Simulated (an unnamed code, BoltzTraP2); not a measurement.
**Strain and the band edges of MgH2 (invented, CdI2 type)**

What does a small strain do to the gap and valleys of MgH2 (invented, CdI2 type)? The cell was relaxed beforehand at this level; its volume lies 23.3 % under that of the starting entry.

Calculated with the unnamed code; DFT LDA, scalar-relativistic, plane waves, PAW.

This is a report of a sequence of runs, with most program output left out.

## (1) Starting point

The structure is trigonal, space group P-3m1 (No. 164). The conventional cell has a = 2.967 Å, b = 2.967 Å, c = 4.191 Å, α = 90.00°, β = 90.00°, γ = 120.00°. Mg has 6 H at 1.95 Å nearest. H has 3 Mg at 1.95 Å nearest. Farther neighbours are not listed.

Coordinates:

```cif
data_structure
_symmetry_space_group_name_H-M 'P-3m1'
_symmetry_Int_Tables_number 164
_cell_length_a 2.9673
_cell_length_b 2.9673
_cell_length_c 4.1910
_cell_angle_alpha 90.000
_cell_angle_beta 90.000
_cell_angle_gamma 120.000
_cell_volume 31.96
loop_
_atom_site_label
_atom_site_type_symbol
_atom_site_symmetry_multiplicity
_atom_site_Wyckoff_symbol
_atom_site_fract_x
_atom_site_fract_y
_atom_site_fract_z
_atom_site_occupancy
Mg1 Mg 1 a 0.00000 0.00000 0.00000 1
H1 H 2 d 0.33333 0.66667 0.22297 1
```

## (2) Tight relaxation

The runs that follow take small differences, which need a base closer to rest than an ordinary relaxation gives.

Input file input.yaml:

```yaml
crystal:
  lattice:
    - [2.967286624, -2.857e-07, 0.0]
    - [-1.4836430645, 2.5697457395, 0.0]
    - [0.0, 0.0, 4.1909625729]
  atoms:
    - { symbol: Mg, position: [0.0, 0.0, 0.0] }
    - { symbol: H, position: [0.3333333333, 0.6666666667, 0.2229677045] }
    - { symbol: H, position: [0.6666666667, 0.3333333333, 0.7770322955] }
kpoints:
  mp_grid: { grid: [9, 9, 6] }
hamiltonian:
  xc: lda
scf:
  occupations: { method: fixed }
output:
  forces: true
  stress: true
  eigenvalues: true
relax:
  adjacent_minimum: "off"
  f_tol: 0.001
  max_steps: 60
  cell: { stress_tol: 0.01 }
```

Command:

```bash
$ dft run input.yaml --threads 2 --pin off --max-ram 5120MiB --backend cpu --events-out ev --progress --plain --runs-dir out
```

The job ended after 3.1 s (2 threads of Arm Neoverse V2, shared host; peak memory 0.27 GiB; 5.6 s of CPU time).

Step by step:

```
step  energy less that of the first step (eV)  largest force component (eV/Å)  pressure (GPa)  volume (Å³)
   1                                   0.0000                          0.0014            0.00        31.96
   2                                   0.0000                          0.0011           -0.01        31.94
   3                                   0.0000                          0.0006            0.00        31.93
   4                                   0.0000                          0.0001            0.00        31.92
  5*                                   0.0000                          0.0001            0.00        31.92
```

Relaxation steps marked * repeat the geometry before them on a plane-wave basis chosen anew for their cell, so energy and pressure can jump there.

Forces are held to the 12 operations that the run works with; a distortion that breaks them can't arise in this run.

```
conventional cell, symmetrised  before  after  change
                         a (Å)   2.967  2.967  +0.0 %
                         b (Å)   2.967  2.967  +0.0 %
                         c (Å)   4.191  4.186  -0.1 %
              volume (Å³/atom)   10.65  10.64  -0.1 %
```

Final coordinates:

```xyz
3
Lattice="2.9673 0.0000 0.0000 -1.4837 2.5698 0.0000 0.0000 0.0000 4.1856" Properties=species:S:1:pos:R:3 pbc="T T T"
Mg    0.0000    0.0000    0.0000
H     0.0000    1.7132    0.9348
H     1.4837    0.8566    3.2509
```

This step gave:

```
free energy                         : -1933.2503 eV
pressure                            : -0.002024 GPa
energy per atom                     : -644.4168 eV
volume per atom                     : 10.64 Å³
VBM k                               : 0.1111, 0.2222, 0
CBM k                               : 0, 0.4444, -0.3333
gap on the ground-state mesh        : 3.558 eV
direct gap on the ground-state mesh : 4.502 eV
```

## (3) Curvature at the band edges

Central differences along 13 directions give the curvature at each extremum. Two step lengths are used, which the caption names.

Input file input.yaml:

```yaml
crystal:
  lattice:
    - [2.9673158605, -2.857e-07, 0.0]
    - [-1.4836576828, 2.5697710591, 0.0]
    - [0.0, 0.0, 4.1856447903]
  atoms:
    - { symbol: Mg, position: [0.0, 0.0, 0.0] }
    - { symbol: H, position: [0.3333333333, 0.6666666667, 0.2233277338] }
    - { symbol: H, position: [0.6666666667, 0.3333333333, 0.7766722662] }
kpoints:
  mp_grid: { grid: [9, 9, 6] }
hamiltonian:
  xc: lda
scf:
  occupations: { method: gaussian, width: 0.01 }
  n_extra_bands: 9
output:
  eigenvalues: true
  eigenstates:
    kpoints:
      - [0.0, 0.445876747, -0.386689822]
      - [0.003778104, 0.443987696, -0.386689822]
      - [0.0, 0.449148681, -0.386689822]
      - [0.0, 0.445876747, -0.381360494]
      - [0.002671523, 0.446854593, -0.386689822]
      - [0.002671523, 0.442227379, -0.386689822]
      - [0.002671523, 0.444540986, -0.382921418]
      - [0.002671523, 0.444540986, -0.390458227]
      [... 151 more points cut here ...]
checkpoint:
  read: start.run
  write: ck
  compress: false
  write_wavefunctions: false
  write_every: 100000
```

Wall time 1.6 s (2 threads); peak memory 0.26 GiB.

This step gave:

* gap: 3.493 eV
* least direct gap at the extrema: 4.525 eV

Principal masses from central differences at 0.008 and 0.03 1/Å; none where several bands meet, where no mass tensor could be fitted or where the gap at the point is too small for a parabola. Band extrema:

```
      band           point      k1      k2       k3  valleys in the zone  degeneracy  E - E_VBM (eV)  direct gap there (eV)  m1 (m_e)  m2 (m_e)  m3 (m_e)  DOS mass of one valley (m_e)  conductivity mass (m_e)  non-parabolicity (1/eV)
conduction  (0,0.45,-0.39)       0  0.4459  -0.3867                    6           1           3.493                  4.525     0.272      0.74      1.07                         0.599                    0.503                        -
conduction               K  0.3333  0.3333        0                    2           1           4.093                  5.599     0.402     0.402      1.04                         0.552                    0.506                        -
   valence        Γ-K 0.55   0.184  0.1853        0                    6           1               0                  6.525      0.59      0.87      3.44                          1.21                    0.957                        -
```

The refined gap is 3.493 eV, 65 meV under the value on the ground-state mesh, which misses an extremum.

## (4) Strained cell: uniform, +0.5 %

Uniform scaling of the cell gives the volume potentials and the stiffness against it.

The cell differs from the one that the last finished run ended in (a 2.967 → 2.982 Å, b 2.967 → 2.982 Å, c 4.186 → 4.207 Å).

Input file input.yaml:

```yaml
crystal:
  lattice:
    - [2.9821524398, -2.872e-07, 0.0]
    - [-1.4910759712, 2.5826199144, 0.0]
    - [0.0, 0.0, 4.2065730143]
  atoms:
    - { symbol: Mg, position: [0.0, 0.0, 0.0] }
    - { symbol: H, position: [0.3333333333, 0.6666666667, 0.2233277338] }
    - { symbol: H, position: [0.6666666667, 0.3333333333, 0.7766722662] }
kpoints:
  mp_grid: { grid: [9, 9, 4] }
hamiltonian:
  xc: lda
scf:
  occupations: { method: gaussian, width: 0.01 }
  n_extra_bands: 6
output:
  forces: true
  stress: true
  eigenvalues: true
  eigenstates:
    kpoints:
      - [-0.445876747, 0.445876747, 0.386689822]
      - [0.0, -0.445876747, 0.386689822]
      - [-0.445876747, 0.0, -0.386689822]
      - [0.333333333, 0.333333333, 0.0]
      - [-0.369244956, 0.185268753, 3.2941e-05]
      - [-0.183976203, -0.185268753, 3.2941e-05]
      - [-0.369244956, 0.183976203, -3.2941e-05]
      - [-0.183976203, 0.369244956, -3.2941e-05]
      - [-0.185268753, -0.183976203, -3.2941e-05]
      - [0.185268753, -0.369244956, -3.2941e-05]
  write_potential: true
  volumetric_format: npy
relax:
  adjacent_minimum: "off"
  f_tol: 0.002
  max_steps: 30
```

The job ended after 1.7 s (2 threads; peak memory 0.26 GiB).

Relaxation path:

```
step  energy less that of the first step (eV)  largest force component (eV/Å)
   1                                   0.0000                          0.0376
   2                                  -0.0002                          0.0265
   3                                  -0.0004                          0.0003
```

The run keeps the 12 symmetry operations that it works with, so distortions that break them were not tested.

Final coordinates:

```cif
data_structure
_symmetry_space_group_name_H-M 'P 1'
_symmetry_Int_Tables_number 1
_cell_length_a 2.9822
_cell_length_b 2.9822
_cell_length_c 4.2066
_cell_angle_alpha 90.000
_cell_angle_beta 90.000
_cell_angle_gamma 120.000
_cell_volume 32.40
loop_
_atom_site_label
_atom_site_type_symbol
_atom_site_fract_x
_atom_site_fract_y
_atom_site_fract_z
_atom_site_occupancy
Mg1 Mg 0.00000 0.00000 0.00000 1
H2 H 0.33333 0.66667 0.22105 1
H3 H 0.66667 0.33333 0.77895 1
```

A gap read on the k-mesh alone can miss the band edges.

From the run's Fermi level; bands 1 to 6 are filled. Levels at the listed points:

```
     k1       k2       k3  band 4 (eV)  band 5 (eV)  band 6 (eV)  band 7 (eV)  band 8 (eV)  band 9 (eV)
-0.4459   0.4459   0.3867       -42.32       -4.398       -2.815        1.693        3.462        9.671
      0  -0.4459   0.3867       -42.32       -4.398       -2.815        1.693        3.462        9.671
-0.4459        0  -0.3867       -42.32       -4.398       -2.815        1.693        3.462        9.671
 0.3333   0.3333        0       -42.35       -3.297       -3.297        2.253         5.79         5.79
-0.3692   0.1853        0       -42.32       -6.486       -1.796        4.691        4.717        6.414
 -0.184  -0.1853        0       -42.32       -6.486       -1.796        4.691        4.717        6.414
-0.3692    0.184        0       -42.32       -6.486       -1.796        4.691        4.717        6.414
 -0.184   0.3692        0       -42.32       -6.486       -1.796        4.691        4.717        6.414
-0.1853   -0.184        0       -42.32       -6.486       -1.796        4.691        4.717        6.414
 0.1853  -0.3692        0       -42.32       -6.486       -1.796        4.691        4.717        6.414
```

The pressure is -0.51 GPa.

## (5) Strained cell: uniform, -0.5 %

The opposite sign, so that central differences cancel the even orders.

The cell differs from the one that the last finished run ended in (a 2.982 → 2.952 Å, b 2.982 → 2.952 Å, c 4.207 → 4.165 Å).

Edit input.yaml of step 4 so:

```diff
@@ -2,5 +2,5 @@
   lattice:
-    - [2.9821524398, -2.872e-07, 0.0]
-    - [-1.4910759712, 2.5826199144, 0.0]
-    - [0.0, 0.0, 4.2065730143]
+    - [2.9524792812, -2.843e-07, 0.0]
+    - [-1.4762393944, 2.5569222038, 0.0]
+    - [0.0, 0.0, 4.1647165664]
   atoms:
```

The job ended after 1.6 s (2 threads; peak memory 0.26 GiB; 2.8 s of CPU time).

The steps of the relaxation:

```
step  energy less that of the first step (eV)  largest force component (eV/Å)
   1                                   0.0000                          0.0371
   2                                  -0.0002                          0.0216
   3                                  -0.0003                          0.0003
```

Forces are held to the 12 operations that the run works with; a distortion that breaks them can't arise in this run.

Final coordinates:

```xyz
3
Lattice="2.9525 0.0000 0.0000 -1.4762 2.5569 0.0000 0.0000 0.0000 4.1647" Properties=species:S:1:pos:R:3 pbc="T T T"
Mg    0.0000    0.0000    0.0000
H     0.0000    1.7046    0.9392
H     1.4762    0.8523    3.2255
```

From the run's Fermi level; bands 1 to 6 are filled. Levels at the listed points:

```
     k1       k2       k3  band 4 (eV)  band 5 (eV)  band 6 (eV)  band 7 (eV)  band 8 (eV)  band 9 (eV)
-0.4459   0.4459   0.3867       -42.28       -4.413        -2.85        1.691        3.462        9.893
      0  -0.4459   0.3867       -42.28       -4.413        -2.85        1.691        3.462        9.893
-0.4459        0  -0.3867       -42.28       -4.413        -2.85        1.691        3.462        9.893
 0.3333   0.3333        0       -42.31       -3.316       -3.316        2.331        5.832        5.832
-0.3692   0.1853        0       -42.28       -6.574       -1.804        4.757        4.797        6.487
 -0.184  -0.1853        0       -42.28       -6.574       -1.804        4.757        4.797        6.487
-0.3692    0.184        0       -42.28       -6.574       -1.804        4.757        4.797        6.487
 -0.184   0.3692        0       -42.28       -6.574       -1.804        4.757        4.797        6.487
-0.1853   -0.184        0       -42.28       -6.574       -1.804        4.757        4.797        6.487
 0.1853  -0.3692        0       -42.28       -6.574       -1.804        4.757        4.797        6.487
```

The pressure is 0.57 GPa.

## (6) Strained cell: along x, +0.5 %

A stretch along x gives the potentials and stresses for that axis.

The cell differs from the one that the last finished run ended in (a 2.952 → 2.982 Å, b 2.952 → 2.971 Å, c 4.165 → 4.186 Å).

Edit input.yaml of step 5 so:

```diff
@@ -2,5 +2,5 @@
   lattice:
-    - [2.9524792812, -2.843e-07, 0.0]
-    - [-1.4762393944, 2.5569222038, 0.0]
-    - [0.0, 0.0, 4.1647165664]
+    - [2.9821524398, -2.857e-07, 0.0]
+    - [-1.4910759712, 2.5697710591, 0.0]
+    - [0.0, 0.0, 4.1856447903]
   atoms:
```

The job ended after 3 s (2 threads; peak memory 0.29 GiB).

Hardly anything moved in the relaxation; the energy changed by under 0.2 meV an atom.

From the run's Fermi level; bands 1 to 6 are filled. Levels at the listed points:

```
     k1       k2       k3  band 4 (eV)  band 5 (eV)  band 6 (eV)  band 7 (eV)  band 8 (eV)  band 9 (eV)
-0.4459   0.4459   0.3867       -42.31        -4.41       -2.834        1.675        3.442        9.755
      0  -0.4459   0.3867       -42.31       -4.383       -2.811        1.714        3.487        9.685
-0.4459        0  -0.3867       -42.31        -4.41       -2.834        1.675        3.442        9.755
 0.3333   0.3333        0       -42.34       -3.318       -3.296        2.262        5.808        5.823
-0.3692   0.1853        0       -42.31       -6.525       -1.796        4.705        4.733         6.43
 -0.184  -0.1853        0       -42.31        -6.51       -1.788         4.71        4.749        6.441
-0.3692    0.184        0       -42.31       -6.525       -1.796        4.705        4.733         6.43
 -0.184   0.3692        0       -42.31        -6.51       -1.788         4.71        4.749        6.441
-0.1853   -0.184        0       -42.31       -6.511       -1.788        4.696        4.763        6.442
 0.1853  -0.3692        0       -42.31       -6.511       -1.788        4.696        4.763        6.442
```

## (7) Strained cell: along x, -0.5 %

The cell differs from the one that the last finished run ended in (a 2.982 → 2.952 Å, b 2.971 → 2.964 Å, γ 120.1 → 119.9°).

Edit input.yaml of step 6 so:

```diff
@@ -2,4 +2,4 @@
   lattice:
-    - [2.9821524398, -2.857e-07, 0.0]
-    - [-1.4910759712, 2.5697710591, 0.0]
+    - [2.9524792812, -2.857e-07, 0.0]
+    - [-1.4762393944, 2.5697710591, 0.0]
     - [0.0, 0.0, 4.1856447903]
```

Wall time 2.7 s (2 threads); peak memory 0.29 GiB; 5 s of CPU time.

Hardly anything moved in the relaxation; the energy changed by under 0.2 meV an atom.

From the run's Fermi level; bands 1 to 6 are filled. Levels at the listed points:

```
     k1       k2       k3  band 4 (eV)  band 5 (eV)  band 6 (eV)  band 7 (eV)  band 8 (eV)  band 9 (eV)
-0.4459   0.4459   0.3867       -42.28       -4.387       -2.816        1.724        3.497        9.823
      0  -0.4459   0.3867       -42.28       -4.414        -2.84        1.685        3.451        9.894
-0.4459        0  -0.3867       -42.28       -4.387       -2.816        1.724        3.497        9.823
 0.3333   0.3333        0       -42.31       -3.303        -3.28        2.338        5.812        5.828
-0.3692   0.1853        0       -42.28       -6.519        -1.79        4.758        4.796        6.485
 -0.184  -0.1853        0       -42.28       -6.534       -1.799        4.728        4.803        6.474
-0.3692    0.184        0       -42.28       -6.519        -1.79        4.758        4.796        6.485
 -0.184   0.3692        0       -42.28       -6.534       -1.799        4.728        4.803        6.474
-0.1853   -0.184        0       -42.28       -6.534       -1.798        4.739        4.792        6.474
 0.1853  -0.3692        0       -42.28       -6.534       -1.798        4.739        4.792        6.474
```

## (8) Strained cell: along z, +0.5 %

A stretch along z gives the potentials and stresses for that axis.

The cell differs from the one that the last finished run ended in (a 2.952 → 2.967 Å, c 4.186 → 4.207 Å; other edges change by under 0.2 %).

Edit input.yaml of step 7 so:

```diff
@@ -2,5 +2,5 @@
   lattice:
-    - [2.9524792812, -2.857e-07, 0.0]
-    - [-1.4762393944, 2.5697710591, 0.0]
-    - [0.0, 0.0, 4.1856447903]
+    - [2.9673158605, -2.857e-07, 0.0]
+    - [-1.4836576828, 2.5697710591, 0.0]
+    - [0.0, 0.0, 4.2065730143]
   atoms:
```

Run time: 1.7 s. Hardware: 2 threads; peak memory 0.26 GiB; 3 s of CPU time.

From the run's Fermi level; bands 1 to 6 are filled. Levels at the listed points:

```
     k1       k2       k3  band 4 (eV)  band 5 (eV)  band 6 (eV)  band 7 (eV)  band 8 (eV)  band 9 (eV)
-0.4459   0.4459   0.3867       -42.29       -4.401       -2.819        1.709        3.479        9.779
      0  -0.4459   0.3867       -42.29       -4.401       -2.819        1.709        3.479        9.779
-0.4459        0  -0.3867       -42.29       -4.401       -2.819        1.709        3.479        9.779
 0.3333   0.3333        0       -42.32       -3.289       -3.289        2.321        5.787        5.787
-0.3692   0.1853        0       -42.29       -6.506       -1.809         4.72        4.761        6.447
 -0.184  -0.1853        0       -42.29       -6.506       -1.809         4.72        4.761        6.447
-0.3692    0.184        0       -42.29       -6.506       -1.809         4.72        4.761        6.447
 -0.184   0.3692        0       -42.29       -6.506       -1.809         4.72        4.761        6.447
-0.1853   -0.184        0       -42.29       -6.506       -1.809         4.72        4.761        6.447
 0.1853  -0.3692        0       -42.29       -6.506       -1.809         4.72        4.761        6.447
```

## (9) Strained cell: along z, -0.5 %

The same strain reversed: the difference of the two runs gives the linear term.

The cell differs from the one that the last finished run ended in (c 4.207 → 4.165 Å).

Edit input.yaml of step 8 so:

```diff
@@ -4,3 +4,3 @@
     - [-1.4836576828, 2.5697710591, 0.0]
-    - [0.0, 0.0, 4.2065730143]
+    - [0.0, 0.0, 4.1647165664]
   atoms:
```

It took 1.7 s on 2 threads; peak memory 0.26 GiB.

[end of part 1 of 2]

[Launcher and loader lines and one remark on files are left out of these logs.]

[Logs are printed without paths, hosts, clocks, repeated set-up lines and the standing remarks that a program may print on its own settings, such as how far it seeks lower states.]

[Hosts, paths, dates, database ids (printed as entryN), source tags and the programs' standing remarks are cut or masked in the printed files.]
